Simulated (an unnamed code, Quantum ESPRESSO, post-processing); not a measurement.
Entries from a set of simulations; values are calculated unless marked as measured.

```xyz
12
Lattice="7.500 0.000 0.000 0.000 7.500 0.000 0.000 0.000 40.200" Properties=species:S:1:pos:R:3 subject="Na chain with one bond drawn out by 0.6 Å: ballistic transmission" method="plane-wave DFT, PBE, GBRV ultrasoft pseudopotentials (and 2 further levels or steps)" program="Quantum ESPRESSO 7.5, the unnamed code and post-processing" settings_of_one_run="cutoff 34 Ry, smearing, Marzari-Vanderbilt smearing, smearing width 0.01 Ry, SCF threshold 1.00e-7 Ry, gbrv-pbe-1.5 potentials, 1×1×3 k-mesh, mpi ranks 4, pools 1, omp threads 1" notes="The geometry is as built, not relaxed, and the leads are short." conductance_by_pwcond_in_doubt="0 G₀" conductance_by_dft="0.959 G₀"
Na    3.750    3.750    0.000
Na    3.750    3.750    3.300
Na    3.750    3.750    6.600
Na    3.750    3.750    9.900
Na    3.750    3.750   13.200
Na    3.750    3.750   16.500
Na    3.750    3.750   20.400
Na    3.750    3.750   23.700
Na    3.750    3.750   27.000
Na    3.750    3.750   30.300
Na    3.750    3.750   33.600
Na    3.750    3.750   36.900
```

Wall times in the study that this comes from, which may hold more runs than are used here (PBE, Na, 12 atoms), on shared hosts:

| program | run | k-mesh | cutoff | hardware | runs | wall time |
| --- | --- | --- | --- | --- | --- | --- |
| unnamed code | SCF and transmission | 1×1×4 | 420 eV | 4 threads of Arm Neoverse V1 | 1 | 39 s |

Each time is that of one step. Some steps read the files of earlier runs, which need not all be listed here.

[Logs are printed without paths, hosts, clocks, repeated set-up lines and the standing remarks that a program may print on its own settings, such as how far it seeks lower states.]

[Hosts, paths, dates, database ids (printed as entryN), source tags and the programs' standing remarks are cut or masked in the printed files.]

[Maps of the electrostatic potential energy from the unnamed code leave out the sawtooth potential of an applied field or a dipole correction, so their vacuum need not be flat; planar profiles and work functions include it.]
